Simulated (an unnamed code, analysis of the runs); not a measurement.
# linear Ir chain: one bond drawn out, part 4 of 5

Aim: how does the conductance of a linear Ir chain fall as one bond is opened?

unnamed code; DFT PBE, plane waves, PAW; relaxation of a chain's period (the session's first sound run).

So far, conductance of the junction (G₀): step 4 (transmission between the leads, stretch of the bond -0.2 Å …) 4.64; step 5 (stretch of the bond 0.3 Å) 4.30; step 7 (stretch of the bond 0.7 Å) 2.64; step 8 (stretch of the bond 1.2 Å) 1.06; step 9 (stretch of the bond 1.8 Å) 0.429.

## 10. Landauer integrals

This step: Landauer integrals over the computed T(E), interpolated linearly between its energies (analysis of the runs above).

Numbers from this step:

* conductance at 300 K, interpolated from T(E): 0.4293 G₀
* thermopower at 300 K: -1.866 μV/K
* Lorenz number over L0: 1.006
* spin polarisation of the transmission: 5.257 %

T(E) held rigid; rough near sharp steps of T(E). Conductance at 300 K against shift of the leads' level:

```
shift of the leads' level (eV)  conductance at 300 K (G₀)
                         -1.65                      0.139
                         -1.55                      0.147
                         -1.45                      0.172
                         -1.40                      0.189
                         -1.30                      0.227
                         -1.20                      0.261
                         -1.10                      0.281
                         -1.05                      0.288
                         -0.95                      0.298
                         -0.85                      0.308
                         -0.75                      0.311
                         -0.65                      0.325
                         -0.60                      0.335
                         -0.50                      0.356
                         -0.40                      0.376
                         -0.30                      0.391
                         -0.20                      0.404
                         -0.15                      0.411
                         -0.05                      0.425
                          0.05                      0.436
                          0.15                      0.459
                          0.20                      0.462
                          0.30                      0.462
                          0.40                      0.480
                          0.50                      0.496
                          0.60                      0.505
                          0.65                      0.508
                          0.75                      0.512
                          0.85                      0.517
                          0.95                      0.525
                          1.05                      0.529
                          1.10                      0.527
                          1.20                      0.537
                          1.30                      0.554
                          1.40                      0.570
                          1.45                      0.579
                          1.55                      0.598
                          1.65                      0.618
```

T(E) held rigid; rough near sharp steps of T(E). The thermopower at 300 K by shift of the leads' level:

shift of the leads' level (eV), thermopower at 300 K (μV/K) and a bar from the least value:
```
    -1.65       -3.0 #######################
    -1.55       -8.3 ############
    -1.45      -13.0 ##
    -1.40      -13.8 
    -1.30      -12.4 ###
    -1.20       -7.5 #############
    -1.10       -4.0 #####################
    -1.05       -2.9 #######################
    -0.95       -2.6 ########################
    -0.85       -1.3 ###########################
    -0.75       -1.8 ##########################
    -0.65       -4.1 #####################
    -0.60       -4.5 ####################
    -0.50       -4.3 ####################
    -0.40       -3.4 ######################
    -0.30       -2.6 ########################
    -0.20       -2.5 ########################
    -0.15       -2.6 ########################
    -0.05       -1.8 ##########################
     0.05       -3.2 #######################
     0.15       -2.2 #########################
     0.20        0.2 ##############################
     0.30       -2.0 #########################
     0.40       -2.7 ########################
     0.50       -1.9 #########################
     0.60       -0.9 ############################
     0.65       -0.7 ############################
     0.75       -0.6 ############################
     0.85       -0.9 ############################
     0.95       -1.0 ###########################
     1.05        0.1 ##############################
     1.10       -0.1 #############################
     1.20       -2.1 #########################
     1.30       -2.2 #########################
     1.40       -2.2 #########################
     1.45       -2.3 #########################
     1.55       -2.4 ########################
     1.65       -2.5 ########################
```

The two levels move by half the bias each and T(E) is held rigid. Table of current from the zero-bias T(E) by bias:

```
bias (V)  current from the zero-bias T(E) (μA)
   0.000                                     0
   0.100                                  3.33
   0.200                                  6.68
   0.300                                  10.0
   0.400                                  13.4
   0.500                                  16.7
   0.600                                  20.1
   0.700                                  23.4
   0.800                                  26.7
   0.900                                  30.0
   1.000                                  33.3
   1.100                                  36.6
   1.200                                  39.9
   1.300                                  43.1
   1.400                                  46.3
   1.500                                  49.5
   1.600                                  52.7
   1.700                                  55.9
   1.800                                  59.1
   1.900                                  62.3
   2.000                                  65.5
```

The thermopower is -1.87 μV/K. The Lorenz ratio is 1.01, where the Wiedemann-Franz law gives 1. Moving the level by up to 0.1 eV either way gives -3.9 to -1.8 μV/K.

## 11. The open system, stretch of the bond 2.5 Å, k-mesh 1×1×5

This step: DFT PBE, plane waves, PAW; transmission of a junction in a chain (unnamed code).

The bond is now opened by 2.5 Å, the other bonds kept.

The cell differs from the one that the last finished run ended in (c 29.196 → 29.896 Å).

input.yaml

```yaml
crystal:
  lattice:
    - [7.5, 0.0, 0.0]
    - [0.0, 7.5, 0.0]
    - [0.0, 0.0, 29.896004876]
  atoms:
    - { symbol: Ir, position: [0.5, 0.5, 0.0], spin: 0.46 }
    - { symbol: Ir, position: [0.5, 0.5, 0.076364732], spin: 0.46 }
    - { symbol: Ir, position: [0.5, 0.5, 0.152729464], spin: 0.46 }
    - { symbol: Ir, position: [0.5, 0.5, 0.229094197], spin: 0.46 }
    - { symbol: Ir, position: [0.5, 0.5, 0.305458929], spin: 0.46 }
    - { symbol: Ir, position: [0.5, 0.5, 0.381823661], spin: 0.46 }
    - { symbol: Ir, position: [0.5, 0.5, 0.541811607], spin: 0.46 }
    - { symbol: Ir, position: [0.5, 0.5, 0.618176339], spin: 0.46 }
    - { symbol: Ir, position: [0.5, 0.5, 0.694541071], spin: 0.46 }
    - { symbol: Ir, position: [0.5, 0.5, 0.770905803], spin: 0.46 }
    - { symbol: Ir, position: [0.5, 0.5, 0.847270536], spin: 0.46 }
    - { symbol: Ir, position: [0.5, 0.5, 0.923635268], spin: 0.46 }
magnetization:
  spin_polarized: true
kpoints:
  mp_grid: { grid: [1, 1, 5] }
scf:
  occupations: { method: fermi_dirac, width: 0.05 }
hamiltonian:
  xc: pbe
output:
  transmission:
    e_range: [-2, 2]
    de: 0.035
    kmesh: [1, 1]
    reduced_basis: true
    leads: [[11, 0]]
  dos: { projected: true, e_range: [-4, 3] }
  write_potential: true
  write_density: true
  volumetric_format: npy
```

Command:

```
$ dft run input.yaml --threads 4 --pin off --max-ram 8192MiB --backend cpu --events-out ev --progress --plain --runs-dir out
```

Numbers of over 12 decimals in the logs are rounded to 6 here.

The program printed:

```text
[...]
Crystal: 12 atoms, lattice volume = 1681.650 Å³
Basis set: ecut = 420 eV, 32891 PW (Γ)
Bands: 126, of which v1, the nominal top of the filled ones, is band 102 counted from 1 (101 counted from 0)
Symmetry: 16 space group operations
[...]
k-points: 3 of 5
[...]
Starting moments: Σ|m| = 5.52 μB on 12 of 12 sites
[...]
filled         : 13.5 meV over the level at which it is neutral
    channels       : 4.000000e0 up, 6.000000e0 down
[...]
junction   : crystal 0 to crystal 0, -0.44 to 27.17 Å
    transmission   : 1.250541e-1 up, 1.126807e-1 down
[...]
conductance    : 1.6426e13 S/m² at 300 K (1.6431e13 on every other energy)
[...]
resistance     : 5.9332e-2 Ω µm² beyond half of each lead's own
[key lines of the parts left out:]
SCF converged after 81 iterations
Magnetization: 8.6283 μB (106.3142 up, 97.6858 down)
Free energy (F): -143176.001896 eV
Fermi energy:    -2.448321 eV
```

Run time: 3.8 min. Hardware: 4 threads of AMD EPYC 7R43, shared host; peak memory 3.9 GiB.

The conductance is 0.119 G₀, with 4 spin-up and 6 spin-down channels open in the lead. The conductance is 0.28 times that of the last run that gave one. The lead's Hamiltonian steps by 156.5 meV, which the program calls too much for a lead. The largest term of the program's error estimate is 7 %.

## 12. The open system, stretch of the bond 3.3 Å, k-mesh 1×1×4

The bond is now opened by 3.3 Å, the other bonds kept.

The cell differs from the one that the last finished run ended in (c 29.896 → 30.696 Å).

input.yaml, the sections that differ from step 11:

```yaml
crystal:
  lattice:
    - [7.5, 0.0, 0.0]
    - [0.0, 7.5, 0.0]
    - [0.0, 0.0, 30.696004876]
  atoms:
    - { symbol: Ir, position: [0.5, 0.5, 0.0], spin: 0.46 }
    - { symbol: Ir, position: [0.5, 0.5, 0.074374513], spin: 0.46 }
    - { symbol: Ir, position: [0.5, 0.5, 0.148749026], spin: 0.46 }
    - { symbol: Ir, position: [0.5, 0.5, 0.223123538], spin: 0.46 }
    - { symbol: Ir, position: [0.5, 0.5, 0.297498051], spin: 0.46 }
    - { symbol: Ir, position: [0.5, 0.5, 0.371872564], spin: 0.46 }
    - { symbol: Ir, position: [0.5, 0.5, 0.553752923], spin: 0.46 }
    - { symbol: Ir, position: [0.5, 0.5, 0.628127436], spin: 0.46 }
    - { symbol: Ir, position: [0.5, 0.5, 0.702501949], spin: 0.46 }
    - { symbol: Ir, position: [0.5, 0.5, 0.776876462], spin: 0.46 }
    - { symbol: Ir, position: [0.5, 0.5, 0.851250974], spin: 0.46 }
    - { symbol: Ir, position: [0.5, 0.5, 0.925625487], spin: 0.46 }
kpoints:
  mp_grid: { grid: [1, 1, 4] }
# magnetization, scf, hamiltonian, output: as in step 11
```

The program printed:

```text
[...]
Crystal: 12 atoms, lattice volume = 1726.650 Å³
Basis set: ecut = 420 eV, 33799 PW (Γ)
Bands: 126, of which v1, the nominal top of the filled ones, is band 102 counted from 1 (101 counted from 0)
Symmetry: 16 space group operations
[...]
k-points: 3 of 4
[...]
Starting moments: Σ|m| = 5.52 μB on 12 of 12 sites
[...]
filled         : 12.5 meV over the level at which it is neutral
    channels       : 4.000000e0 up, 6.000000e0 down
[...]
junction   : crystal 0 to crystal 0, -0.44 to 27.97 Å
    transmission   : 2.316460e-2 up, 2.164075e-2 down
[...]
conductance    : 3.0983e12 S/m² at 300 K (3.0996e12 on every other energy)
[...]
resistance     : 3.2122e-1 Ω µm² beyond half of each lead's own
[key lines of the parts left out:]
SCF converged after 61 iterations
Magnetization: 8.5037 μB (106.2519 up, 97.7481 down)
Free energy (F): -143175.975958 eV
Fermi energy:    -2.495459 eV
```

Run time: 10 min. Hardware: 4 threads; peak memory 5.2 GiB; 39 min of CPU time.

The conductance is 0.0225 G₀, with 4 spin-up and 6 spin-down channels open in the lead. The conductance is 0.19 times that of the last run that gave one. The lead's Hamiltonian steps by 154.5 meV, which the program calls too much for a lead. The largest term of the program's error estimate is 10 %.

## 13. The open system, stretch of the bond 4.2 Å, k-mesh 1×1×4

The bond is now opened by 4.2 Å, the other bonds kept.

The cell differs from the one that the last finished run ended in (c 30.696 → 31.596 Å).

input.yaml, the sections that differ from step 12:

```yaml
crystal:
  lattice:
    - [7.5, 0.0, 0.0]
    - [0.0, 7.5, 0.0]
    - [0.0, 0.0, 31.596004876]
  atoms:
    - { symbol: Ir, position: [0.5, 0.5, 0.0], spin: 0.46 }
    - { symbol: Ir, position: [0.5, 0.5, 0.072255983], spin: 0.46 }
    - { symbol: Ir, position: [0.5, 0.5, 0.144511967], spin: 0.46 }
    - { symbol: Ir, position: [0.5, 0.5, 0.21676795], spin: 0.46 }
    - { symbol: Ir, position: [0.5, 0.5, 0.289023934], spin: 0.46 }
    - { symbol: Ir, position: [0.5, 0.5, 0.361279917], spin: 0.46 }
    - { symbol: Ir, position: [0.5, 0.5, 0.566464099], spin: 0.46 }
    - { symbol: Ir, position: [0.5, 0.5, 0.638720083], spin: 0.46 }
    - { symbol: Ir, position: [0.5, 0.5, 0.710976066], spin: 0.46 }
    - { symbol: Ir, position: [0.5, 0.5, 0.78323205], spin: 0.46 }
    - { symbol: Ir, position: [0.5, 0.5, 0.855488033], spin: 0.46 }
    - { symbol: Ir, position: [0.5, 0.5, 0.927744017], spin: 0.46 }
# magnetization, kpoints, scf, hamiltonian, output: as in step 12
```

The program printed:

```text
[...]
Crystal: 12 atoms, lattice volume = 1777.275 Å³
Basis set: ecut = 420 eV, 34689 PW (Γ)
Bands: 126, of which v1, the nominal top of the filled ones, is band 102 counted from 1 (101 counted from 0)
Symmetry: 16 space group operations
[...]
k-points: 3 of 4
[...]
Starting moments: Σ|m| = 5.52 μB on 12 of 12 sites
[...]
filled         : 12.2 meV over the level at which it is neutral
    channels       : 4.000000e0 up, 6.000000e0 down
[...]
junction   : crystal 0 to crystal 0, -0.44 to 28.87 Å
    transmission   : 3.196477e-3 up, 3.020263e-3 down
[...]
conductance    : 4.3048e11 S/m² at 300 K (4.3073e11 on every other energy)
[...]
resistance     : 2.3214e0 Ω µm² beyond half of each lead's own
[key lines of the parts left out:]
SCF converged after 71 iterations
Magnetization: 8.4724 μB (106.2362 up, 97.7638 down)
Free energy (F): -143175.972542 eV
Fermi energy:    -2.555986 eV
```

Wall time 4.3 min (4 threads); peak memory 4.1 GiB.

The conductance is 0.00313 G₀, with 4 spin-up and 6 spin-down channels open in the lead. The conductance is 0.14 times that of the last run that gave one. The lead's Hamiltonian steps by 154.1 meV, which the program calls too much for a lead. The largest term of the program's error estimate is 14 %.

## 14. Side by side

Times are for 4 threads of AMD EPYC 7R43, shared host. The runs compared:

```
no.  stretch of the bond (Å)  conductance at 300 K (G₀)     time  memory (GiB)
  1                     -0.2                      4.644     98 s           3.6
  2                      0.3                      4.298     83 s           3.7
  3                      0.7                      2.635  1.8 min           3.7
  4                      1.2                      1.059  4.8 min           5.1
  5                      1.8                     0.4292  4.7 min           5.2
  6                      2.5                     0.1193  3.8 min           3.9
  7                      3.3                    0.02249   10 min           5.2
  8                      4.2                   0.003125  4.3 min           4.1
```

The runs together, line spin up. Transmission, spin up against energy, zero at the Fermi level:

```
energy (eV)  -0.2   0.3    1.2    1.8      3.3      4.2
     -2.000  3.52  2.88  0.950  0.386   0.0102   9.6e-4
     -1.790  3.64  3.00  0.637  0.189  0.00430   4.1e-4
     -1.685  5.45  4.10  0.624  0.170  0.00383   3.7e-4
     -1.650  5.23  4.96  0.800  0.192  0.00397   3.8e-4
     -1.615  4.78  4.96  0.627  0.173  0.00401   3.9e-4
     -1.405  4.61  3.63  0.754  0.236  0.00646   6.7e-4
     -1.195  5.52  4.63   1.01  0.342   0.0107  0.00117
     -0.985  5.54  4.86   1.10  0.375   0.0126  0.00142
     -0.845  5.77  5.49   1.26  0.402   0.0135  0.00156
     -0.810  5.79  5.51   1.16  0.391   0.0137  0.00161
     -0.775  5.79  5.48   1.08  0.384   0.0140  0.00166
     -0.600  4.83  3.91   1.05  0.408   0.0168  0.00210
     -0.390  5.79  4.77   1.04  0.439   0.0201  0.00261
     -0.215  3.72  3.33  0.986  0.443   0.0214  0.00285
     -0.005  3.57  3.09  0.963  0.450   0.0232  0.00320
      0.205  3.47  3.01  0.962  0.463   0.0257  0.00371
      0.415  3.54  3.12  0.980  0.479   0.0288  0.00435
      0.590  3.61  2.80  0.989  0.494   0.0317  0.00495
      0.800  2.81  2.60   1.02  0.515   0.0364  0.00600
      1.010  2.83  2.63   1.04  0.538   0.0426  0.00744
      1.185  2.83  2.62   1.04  0.554   0.0486  0.00897
      1.395  2.81  2.55   1.01  0.568   0.0576   0.0114
      1.605  2.71  2.35  0.959  0.584   0.0694   0.0148
      1.815  2.36  1.92  0.917  0.607   0.0855   0.0196
```

## 15. Fit

This step: exponential fit of the tunnelling conductance (analysis of the runs above).

A straight line through the logarithm tests for exponential decay.

Table of conductance of the junction by stretch of one bond:

```
stretch of one bond (Å)  conductance of the junction (G₀)
                  1.800                             0.429
                  2.500                             0.119
                  3.300                            0.0225
                  4.200                           0.00313
```

Least-squares line through the logarithm of the conductance of the junction (ln values against stretch of one bond). The fit:

```
 slope  intercept  r.m.s. residual  points
-2.059       2.94          0.07103       4
```

By hand, from the two widest gaps: β = ln(0.0225 / 0.00313) / 0.9 Å = 2.19 per Å. With G ∝ exp(−2κd), κ = 1.097 Å⁻¹, and a flat barrier of ħ²κ²/2m = 3.81 eV·Å² × κ² = 4.58 eV would give it.

## 16. A repeat with changed settings

This step: DFT PBE, plane waves, PAW; transmission of a junction in a chain; changed: output.transmission.leads = [[0, 15]], scf.max_iter = 80 (unnamed code).

The input of the transmission run (1.2 Å) is made doubtful on purpose.

input.yaml

```yaml
crystal:
  lattice:
    - [7.5, 0.0, 0.0]
    - [0.0, 7.5, 0.0]
    - [0.0, 0.0, 28.596004876]
  atoms:
    - { symbol: Ir, position: [0.5, 0.5, 0.0], spin: 0.46 }
    - { symbol: Ir, position: [0.5, 0.5, 0.079836341], spin: 0.46 }
    - { symbol: Ir, position: [0.5, 0.5, 0.159672683], spin: 0.46 }
    - { symbol: Ir, position: [0.5, 0.5, 0.239509024], spin: 0.46 }
    - { symbol: Ir, position: [0.5, 0.5, 0.319345365], spin: 0.46 }
    - { symbol: Ir, position: [0.5, 0.5, 0.399181707], spin: 0.46 }
    - { symbol: Ir, position: [0.5, 0.5, 0.520981952], spin: 0.46 }
    - { symbol: Ir, position: [0.5, 0.5, 0.600818293], spin: 0.46 }
    - { symbol: Ir, position: [0.5, 0.5, 0.680654635], spin: 0.46 }
    - { symbol: Ir, position: [0.5, 0.5, 0.760490976], spin: 0.46 }
    - { symbol: Ir, position: [0.5, 0.5, 0.840327317], spin: 0.46 }
    - { symbol: Ir, position: [0.5, 0.5, 0.920163659], spin: 0.46 }
magnetization:
  spin_polarized: true
kpoints:
  mp_grid: { grid: [1, 1, 5] }
scf:
  occupations: { method: fermi_dirac, width: 0.05 }
  max_iter: 80
hamiltonian:
  xc: pbe
output:
  transmission:
    e_range: [-2, 2]
    de: 0.035
    kmesh: [1, 1]
    reduced_basis: true
    leads: [[0, 15]]
  dos: { projected: true, e_range: [-4, 3] }
  write_potential: true
  write_density: true
  volumetric_format: npy
```

The program printed:

```text
Error: inconsistent input (output.transmission.leads, crystal): the lead [0, 15] names a site that the cell does not have: it has 12, counted from 0.
List the leads and leave barriers out. Name each by two sites of one ion a step apart, counted from 0. A search, which can't tell a lead from a barrier or a film with its gap, finds:
  [11, 0]  Ir1, period 2.2830 Å from a height of 25.87 Å
```

Elapsed: 0.07 s, on 4 threads; peak memory 0.092 GiB.

The program refused the input before any cycle.

The program's message: “Error: inconsistent input (output.transmission.leads, crystal): the lead [0, 15] names a site that the cell does not have: it has 12, counted from 0.”

The change that led to it: output.transmission.leads = [[0, 15]].

(Continued in part 5 of 5.)

[Logs are printed without paths, hosts, clocks, repeated set-up lines and the standing remarks that a program may print on its own settings, such as how far it seeks lower states.]

[Hosts, paths, dates, database ids (printed as entryN), source tags and the programs' standing remarks are cut or masked in the printed files.]
